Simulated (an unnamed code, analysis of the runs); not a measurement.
# From contact to tunnelling in a linear Rb chain, part 3 of 4

Aim: how does the conductance of a linear Rb chain fall as one bond is opened?

unnamed code; DFT LDA, plane waves, PAW; relaxation of a chain's period (the session's first sound run).

So far, conductance of the junction (G₀): step 4 (the open system, stretch of the bond -0.2 Å) 0.998; step 5 (stretch of the bond 0.3 Å) 0.994. Also conductance of the lead as this run defines it (G₀): step 3 (the wire at its relaxed period) 1.000.

### 6. Conductance and thermopower from T(E)

This step: Landauer integrals over the computed T(E), interpolated linearly between its energies (analysis of the runs above).

Conductance and thermopower are moments of T(E) over the thermal window; sliding the window along E stands for a gate that leaves T(E) rigid.

Numbers from this step:

```
conductance at 300 K, interpolated from T(E) : 0.9941 G₀
thermopower at 300 K                         : -0.04673 μV/K
Lorenz number over L0                        : 0.9989
```

T(E) held rigid; rough near sharp steps of T(E). Conductance at 300 K against shift of the leads' level:

shift of the leads' level (eV), log10 conductance at 300 K (G₀) and a bar from the least value:
```
   -0.750       -1.8 
   -0.650       -0.4 #######################
   -0.600       -0.1 ############################
   -0.500        0.0 ##############################
   -0.400        0.0 ##############################
   -0.350        0.0 ##############################
   -0.250        0.0 ##############################
   -0.150        0.0 ##############################
   -0.100        0.0 ##############################
    0.000        0.0 ##############################
    0.100        0.0 ##############################
    0.150        0.0 ##############################
    0.250        0.0 ##############################
    0.350        0.0 ##############################
    0.400        0.0 ##############################
    0.500        0.0 ##############################
    0.550        0.0 ##############################
    0.650        0.0 ##############################
    0.750        0.0 ##############################
    0.800        0.0 ##############################
    0.900        0.0 ##############################
    1.000        0.0 ##############################
    1.050        0.0 ##############################
    1.150        0.0 ##############################
    1.250        0.0 ##############################
    1.300        0.0 ##############################
    1.400        0.0 ##############################
    1.500       -0.1 #############################
    1.550       -0.3 #########################
    1.650       -0.7 #################
```

T(E) held rigid; rough near sharp steps of T(E). Thermopower at 300 K against shift of the leads' level:

```
shift of the leads' level (eV)  thermopower at 300 K (μV/K)
                        -0.750                         -410
                        -0.650                         -123
                        -0.500                        -6.24
                        -0.400                        -1.44
                        -0.300                       -0.615
                        -0.200                       -0.370
                        -0.050                       -0.112
                         0.050                     -0.00153
                         0.150                       0.0223
                         0.300                      -0.0413
                         0.400                      -0.0668
                         0.500                      -0.0592
                         0.600                      -0.0406
                         0.750                      -0.0253
                         0.850                      -0.0221
                         0.950                      -0.0166
                         1.100                      0.00378
                         1.200                       0.0314
                         1.300                        0.161
                         1.400                         2.26
                         1.550                          108
                         1.650                         -149
```

The two levels move by half the bias each and T(E) is held rigid. Table of current from the zero-bias T(E) by bias:

| bias (V) | current from the zero-bias T(E) (μA) |
| --- | --- |
| 0.000 | 0 |
| 0.100 | 7.70 |
| 0.200 | 15.4 |
| 0.300 | 23.1 |
| 0.400 | 30.8 |
| 0.500 | 38.5 |
| 0.600 | 46.1 |
| 0.700 | 53.8 |
| 0.800 | 61.4 |
| 0.900 | 69.0 |
| 1.000 | 76.5 |
| 1.100 | 83.9 |
| 1.200 | 90.9 |
| 1.300 | 97.0 |
| 1.400 | 102 |
| 1.500 | 106 |
| 1.600 | 110 |
| 1.700 | 114 |
| 1.800 | 117 |
| 1.900 | 121 |
| 2.000 | 125 |

By hand, Mott's formula: S = −(π²k²T/3e) d ln T/dE, and π²k²T/3e = 7.33 μV/K × eV at 300 K. The computed T is 0.993 at -0.075 eV and 0.994 at +0.065 eV, so d ln T/dE ≈ 0.00628 per eV and S ≈ -0.0460 μV/K, against -0.0467 from the integrals.

The thermopower is -0.0467 μV/K. The Lorenz ratio is 1.00, where the Wiedemann-Franz law gives 1. Moving the level by up to 0.1 eV either way gives -0.19 to 0.021 μV/K.

### 7. Transmission between the leads, stretch of the bond 0.7 Å

This step: DFT LDA, plane waves, PAW; transmission of a junction in a chain (unnamed code).

The bond is now opened by 0.7 Å, the other bonds kept.

The cell differs from the one that the last finished run ended in (c 52.039 → 52.439 Å).

Contents of input.yaml:

```yaml
crystal:
  lattice:
    - [7.5, 0.0, 0.0]
    - [0.0, 7.5, 0.0]
    - [0.0, 0.0, 52.4389924375]
  atoms:
    - { symbol: Rb, position: [0.5, 0.5, 0.0] }
    - { symbol: Rb, position: [0.5, 0.5, 0.08222093] }
    - { symbol: Rb, position: [0.5, 0.5, 0.164441859] }
    - { symbol: Rb, position: [0.5, 0.5, 0.246662789] }
    - { symbol: Rb, position: [0.5, 0.5, 0.328883718] }
    - { symbol: Rb, position: [0.5, 0.5, 0.411104648] }
    - { symbol: Rb, position: [0.5, 0.5, 0.506674423] }
    - { symbol: Rb, position: [0.5, 0.5, 0.588895352] }
    - { symbol: Rb, position: [0.5, 0.5, 0.671116282] }
    - { symbol: Rb, position: [0.5, 0.5, 0.753337211] }
    - { symbol: Rb, position: [0.5, 0.5, 0.835558141] }
    - { symbol: Rb, position: [0.5, 0.5, 0.91777907] }
kpoints:
  mp_grid: { grid: [1, 1, 3] }
scf:
  occupations: { method: fermi_dirac, width: 0.05 }
hamiltonian:
  xc: lda
output:
  transmission:
    e_range: [-2, 2]
    de: 0.035
    kmesh: [1, 1]
    reduced_basis: true
    leads: [[11, 0]]
  dos: { projected: true, e_range: [-4, 3] }
  write_potential: true
  write_density: true
  volumetric_format: npy
```

On the command line:

```console
> dft run input.yaml --threads 4 --pin off --max-ram 8192MiB --backend cpu --events-out ev --progress --plain --runs-dir out
```

Numbers of over 12 decimals in the logs are rounded to 6 here.

Log:

```text
[...]
Crystal: 12 atoms, lattice volume = 2949.693 Å³
Basis set: ecut = 420 eV, 57743 PW (Γ)
Bands: 66, of which v1, the nominal top of the filled ones, is band 54 counted from 1 (53 counted from 0)
Symmetry: 16 space group operations
[...]
k-points: 2 of 3
[...]
basis      : 497 plane waves across, 66 finite elements along
  points     : 1, standing for a mesh of 1 x 1
[...]
filled         : 1.7 meV over the level at which it is neutral
    channels       : 1.000000e0 a spin
[...]
junction   : crystal 0 to crystal 0, -2.16 to 45.97 Å
    transmission   : 9.637515e-1 a spin
[...]
conductance    : 1.3263e14 S/m² at 300 K (1.3262e14 on every other energy)
[...]
resistance     : 2.8030e-4 Ω µm² beyond half of each lead's own
[key lines of the parts left out:]
SCF converged after 8 iterations
Free energy (F): -38046.835659 eV
Fermi energy:    -1.235380 eV
```

It took 65 s on 4 threads of Arm Neoverse N1, shared host; peak memory 2.4 GiB.

Transmission, one spin against energy, zero at the Fermi level:

energy (eV), transmission, one spin and a bar:
```
   -2.000       0.00 
   -1.895       0.00 
   -1.790       0.00 
   -1.685       0.00 
   -1.615       0.00 
   -1.510       0.00 
   -1.405       0.00 
   -1.300       0.00 
   -1.195       0.00 
   -1.090       0.00 
   -0.985       0.00 
   -0.915       0.00 
   -0.810       0.00 
   -0.705       0.00 
   -0.600       0.46 ##############
   -0.495       0.75 #######################
   -0.390       0.86 ##########################
   -0.285       0.91 ############################
   -0.215       0.93 ############################
   -0.110       0.95 #############################
   -0.005       0.96 #############################
    0.100       0.96 #############################
    0.205       0.96 #############################
    0.310       0.96 #############################
    0.415       0.97 #############################
    0.485       0.97 ##############################
    0.590       0.98 ##############################
    0.695       0.98 ##############################
    0.800       0.98 ##############################
    0.905       0.98 ##############################
    1.010       0.99 ##############################
    1.115       0.99 ##############################
    1.185       0.99 ##############################
    1.290       0.98 ##############################
    1.395       0.97 ##############################
    1.500       0.90 ############################
    1.605       0.00 
    1.710       0.65 ####################
    1.815       0.97 ##############################
    1.885       0.98 ##############################
```

The conductance is 0.963 G₀, with 1 channel a spin open in the lead. The conductance is 0.97 times that of the last run that gave one. The lead's Hamiltonian steps by 0.9 meV, which the program lets pass, though it counts in the error estimate.

### 8. Transmission, stretch of the bond 1.2 Å

The bond is now opened by 1.2 Å, the other bonds kept.

The cell differs from the one that the last finished run ended in (c 52.439 → 52.939 Å).

input.yaml, the sections that differ from step 7:

```yaml
crystal:
  lattice:
    - [7.5, 0.0, 0.0]
    - [0.0, 7.5, 0.0]
    - [0.0, 0.0, 52.9389924375]
  atoms:
    - { symbol: Rb, position: [0.5, 0.5, 0.0] }
    - { symbol: Rb, position: [0.5, 0.5, 0.081444367] }
    - { symbol: Rb, position: [0.5, 0.5, 0.162888733] }
    - { symbol: Rb, position: [0.5, 0.5, 0.2443331] }
    - { symbol: Rb, position: [0.5, 0.5, 0.325777466] }
    - { symbol: Rb, position: [0.5, 0.5, 0.407221833] }
    - { symbol: Rb, position: [0.5, 0.5, 0.511333801] }
    - { symbol: Rb, position: [0.5, 0.5, 0.592778167] }
    - { symbol: Rb, position: [0.5, 0.5, 0.674222534] }
    - { symbol: Rb, position: [0.5, 0.5, 0.7556669] }
    - { symbol: Rb, position: [0.5, 0.5, 0.837111267] }
    - { symbol: Rb, position: [0.5, 0.5, 0.918555633] }
# kpoints, scf, hamiltonian, output: as in step 7
```

Log:

```text
[...]
Crystal: 12 atoms, lattice volume = 2977.818 Å³
Basis set: ecut = 420 eV, 58249 PW (Γ)
Bands: 66, of which v1, the nominal top of the filled ones, is band 54 counted from 1 (53 counted from 0)
Symmetry: 16 space group operations
[...]
k-points: 2 of 3
[...]
basis      : 497 plane waves across, 66 finite elements along
  points     : 1, standing for a mesh of 1 x 1
[...]
filled         : 1.6 meV over the level at which it is neutral
    channels       : 1.000000e0 a spin
[...]
junction   : crystal 0 to crystal 0, -2.16 to 46.47 Å
    transmission   : 8.798900e-1 a spin
[...]
conductance    : 1.2081e14 S/m² at 300 K (1.2079e14 on every other energy)
[...]
resistance     : 1.0176e-3 Ω µm² beyond half of each lead's own
[key lines of the parts left out:]
SCF converged after 9 iterations
Free energy (F): -38046.781579 eV
Fermi energy:    -1.248253 eV
```

Run time: 66 s. Hardware: 4 threads; peak memory 2.4 GiB.

Table of transmission, one spin by energy, zero at the Fermi level:

```
energy (eV)  transmission, one spin
      -2.00                       0
      -1.90                       0
      -1.79                       0
      -1.69                       0
      -1.58                       0
      -1.48                       0
      -1.37                       0
      -1.23                       0
      -1.12                       0
      -1.02                       0
      -0.92                       0
      -0.81                       0
      -0.70                       0
      -0.60                   0.188
      -0.49                   0.452
      -0.39                   0.625
      -0.28                   0.730
      -0.18                   0.811
      -0.07                   0.866
      -0.01                   0.880
       0.07                   0.879
       0.17                   0.868
       0.28                   0.867
       0.38                   0.882
       0.48                   0.901
       0.59                   0.915
       0.69                   0.925
       0.80                   0.934
       0.91                   0.942
       1.01                   0.948
       1.11                   0.951
       1.22                   0.948
       1.36                   0.927
       1.47                   0.852
       1.57                       0
       1.68                       0
       1.78                   0.905
       1.89                   0.967
       1.99                   0.987
```

The conductance is 0.877 G₀, with 1 channel a spin open in the lead. The conductance is 0.91 times that of the last run that gave one. The lead's Hamiltonian steps by 1.5 meV, which the program lets pass, though it counts in the error estimate.

### 9. Transmission between the leads, stretch of the bond 1.8 Å

The bond is now opened by 1.8 Å, the other bonds kept.

The cell differs from the one that the last finished run ended in (c 52.939 → 53.539 Å).

Contents of input.yaml:

```yaml
crystal:
  lattice:
    - [7.5, 0.0, 0.0]
    - [0.0, 7.5, 0.0]
    - [0.0, 0.0, 53.5389924375]
  atoms:
    - { symbol: Rb, position: [0.5, 0.5, 0.0] }
    - { symbol: Rb, position: [0.5, 0.5, 0.080531637] }
    - { symbol: Rb, position: [0.5, 0.5, 0.161063274] }
    - { symbol: Rb, position: [0.5, 0.5, 0.241594911] }
    - { symbol: Rb, position: [0.5, 0.5, 0.322126548] }
    - { symbol: Rb, position: [0.5, 0.5, 0.402658185] }
    - { symbol: Rb, position: [0.5, 0.5, 0.516810178] }
    - { symbol: Rb, position: [0.5, 0.5, 0.597341815] }
    - { symbol: Rb, position: [0.5, 0.5, 0.677873452] }
    - { symbol: Rb, position: [0.5, 0.5, 0.758405089] }
    - { symbol: Rb, position: [0.5, 0.5, 0.838936726] }
    - { symbol: Rb, position: [0.5, 0.5, 0.919468363] }
kpoints:
  mp_grid: { grid: [1, 1, 3] }
scf:
  occupations: { method: fermi_dirac, width: 0.05 }
hamiltonian:
  xc: lda
output:
  transmission:
    e_range: [-2, 2]
    de: 0.035
    kmesh: [1, 1]
    reduced_basis: true
    leads: [[11, 0]]
  dos: { projected: true, e_range: [-4, 3] }
  write_potential: true
  write_density: true
  volumetric_format: npy
  elf: true
```

Log:

```text
[...]
Crystal: 12 atoms, lattice volume = 3011.568 Å³
Basis set: ecut = 420 eV, 58907 PW (Γ)
Bands: 66, of which v1, the nominal top of the filled ones, is band 54 counted from 1 (53 counted from 0)
Symmetry: 16 space group operations
[...]
k-points: 2 of 3
[...]
basis      : 497 plane waves across, 67 finite elements along
  points     : 1, standing for a mesh of 1 x 1
[...]
filled         : 1.7 meV over the level at which it is neutral
    channels       : 1.000000e0 a spin
[...]
junction   : crystal 0 to crystal 0, -2.16 to 47.07 Å
    transmission   : 7.150080e-1 a spin
[...]
conductance    : 9.7744e13 S/m² at 300 K (9.7698e13 on every other energy)
[...]
resistance     : 2.9711e-3 Ω µm² beyond half of each lead's own
[key lines of the parts left out:]
SCF converged after 9 iterations
Free energy (F): -38046.723042 eV
Fermi energy:    -1.261246 eV
```

Elapsed: 72 s, on 4 threads; peak memory 2.4 GiB.

The conductance is 0.710 G₀, with 1 channel a spin open in the lead. The conductance is 0.81 times that of the last run that gave one. The lead's Hamiltonian steps by 2.0 meV, which the program lets pass, though it counts in the error estimate.

### 10. Landauer integrals, box 7.5 × 7.5 × 53.5 Å

This step: Landauer integrals over the computed T(E), interpolated linearly between its energies (analysis of the runs above).

This step gave:

* conductance at 300 K, interpolated from T(E): 0.7091 G₀
* thermopower at 300 K: -1.613 μV/K
* Lorenz number over L0: 0.9755

T(E) held rigid; rough near sharp steps of T(E). Conductance at 300 K against shift of the leads' level:

```csv
shift of the leads' level (eV),conductance at 300 K (G₀)
-0.700,0.00628
-0.650,0.0284
-0.550,0.141
-0.500,0.210
-0.450,0.280
-0.400,0.347
-0.300,0.464
-0.250,0.518
-0.200,0.572
-0.150,0.623
-0.050,0.695
0.000,0.709
0.050,0.710
0.150,0.696
0.200,0.691
0.250,0.692
0.300,0.699
0.400,0.728
0.450,0.745
0.500,0.762
0.550,0.777
0.650,0.801
0.700,0.812
0.750,0.822
0.800,0.832
0.900,0.852
0.950,0.860
1.000,0.867
1.100,0.876
1.150,0.876
1.200,0.874
1.250,0.869
1.350,0.837
1.400,0.796
1.450,0.707
1.500,0.517
1.600,0.0722
1.650,0.0900
```

T(E) held rigid; rough near sharp steps of T(E). Thermopower at 300 K against shift of the leads' level:

shift of the leads' level (eV), thermopower at 300 K (μV/K) and a bar from the least value:
```
   -0.700       -306 
   -0.600       -108 #############
   -0.550        -69 ################
   -0.450        -36 ##################
   -0.400        -27 ###################
   -0.300        -17 ###################
   -0.200        -13 ####################
   -0.150        -11 ####################
   -0.050         -5 ####################
    0.050          1 #####################
    0.100          1 #####################
    0.200          0 #####################
    0.250         -1 #####################
    0.350         -3 ####################
    0.450         -3 ####################
    0.500         -3 ####################
    0.600         -2 #####################
    0.700         -2 #####################
    0.750         -2 #####################
    0.850         -2 #####################
    0.900         -2 #####################
    1.000         -1 #####################
    1.100          0 #####################
    1.150          0 #####################
    1.250          1 #####################
    1.350          5 #####################
    1.400         12 #####################
    1.500         66 #########################
    1.550        138 ##############################
    1.650       -187 ########
```

The two levels move by half the bias each and T(E) is held rigid. The current from the zero-bias T(E) by bias:

```csv
bias (V),current from the zero-bias T(E) (μA)
0.000,0
0.100,5.48
0.200,10.9
0.300,16.1
0.400,21.1
0.500,25.9
0.600,30.5
0.700,34.9
0.800,39.1
0.900,43.2
1.000,47.1
1.100,50.7
1.200,54.2
1.300,57.5
1.400,60.6
1.500,63.8
1.600,67.0
1.700,70.3
1.800,73.6
1.900,76.9
2.000,80.2
```

The thermopower is -1.61 μV/K. The Lorenz ratio is 0.98, where the Wiedemann-Franz law gives 1. Moving the level by up to 0.1 eV either way gives -7.9 to 1.5 μV/K.

### 11. Transmission, stretch of the bond 2.5 Å

This step: DFT LDA, plane waves, PAW; transmission of a junction in a chain (unnamed code).

The bond is now opened by 2.5 Å, the other bonds kept.

The cell differs from the one that the last finished run ended in (c 53.539 → 54.239 Å).

Contents of input.yaml:

```yaml
crystal:
  lattice:
    - [7.5, 0.0, 0.0]
    - [0.0, 7.5, 0.0]
    - [0.0, 0.0, 54.2389924375]
  atoms:
    - { symbol: Rb, position: [0.5, 0.5, 0.0] }
    - { symbol: Rb, position: [0.5, 0.5, 0.079492308] }
    - { symbol: Rb, position: [0.5, 0.5, 0.158984616] }
    - { symbol: Rb, position: [0.5, 0.5, 0.238476925] }
    - { symbol: Rb, position: [0.5, 0.5, 0.317969233] }
    - { symbol: Rb, position: [0.5, 0.5, 0.397461541] }
    - { symbol: Rb, position: [0.5, 0.5, 0.523046151] }
    - { symbol: Rb, position: [0.5, 0.5, 0.602538459] }
    - { symbol: Rb, position: [0.5, 0.5, 0.682030767] }
    - { symbol: Rb, position: [0.5, 0.5, 0.761523075] }
    - { symbol: Rb, position: [0.5, 0.5, 0.841015384] }
    - { symbol: Rb, position: [0.5, 0.5, 0.920507692] }
kpoints:
  mp_grid: { grid: [1, 1, 3] }
scf:
  occupations: { method: fermi_dirac, width: 0.05 }
hamiltonian:
  xc: lda
output:
  transmission:
    e_range: [-2, 2]
    de: 0.035
    kmesh: [1, 1]
    reduced_basis: true
    leads: [[11, 0]]
  dos: { projected: true, e_range: [-4, 3] }
  write_potential: true
  write_density: true
  volumetric_format: npy
```

Log:

```text
[...]
Crystal: 12 atoms, lattice volume = 3050.943 Å³
Basis set: ecut = 420 eV, 59677 PW (Γ)
Bands: 66, of which v1, the nominal top of the filled ones, is band 54 counted from 1 (53 counted from 0)
Symmetry: 16 space group operations
[...]
k-points: 2 of 3
[...]
basis      : 497 plane waves across, 68 finite elements along
  points     : 1, standing for a mesh of 1 x 1
[...]
filled         : 1.9 meV over the level at which it is neutral
    channels       : 1.000000e0 a spin
[...]
junction   : crystal 0 to crystal 0, -2.16 to 47.77 Å
    transmission   : 4.772036e-1 a spin
[...]
conductance    : 6.4849e13 S/m² at 300 K (6.4793e13 on every other energy)
[...]
resistance     : 8.1607e-3 Ω µm² beyond half of each lead's own
[key lines of the parts left out:]
SCF converged after 10 iterations
Free energy (F): -38046.674199 eV
Fermi energy:    -1.274197 eV
```

Run time: 87 s. Hardware: 4 threads; peak memory 2.5 GiB.

The conductance is 0.471 G₀, with 1 channel a spin open in the lead. The conductance is 0.66 times that of the last run that gave one. The lead's Hamiltonian steps by 2.4 meV, which the program lets pass, though it counts in the error estimate.

[end of part 3 of 4]

[Logs are printed without paths, hosts, clocks, repeated set-up lines and the standing remarks that a program may print on its own settings, such as how far it seeks lower states.]

[Hosts, paths, dates, database ids (printed as entryN), source tags and the programs' standing remarks are cut or masked in the printed files.]
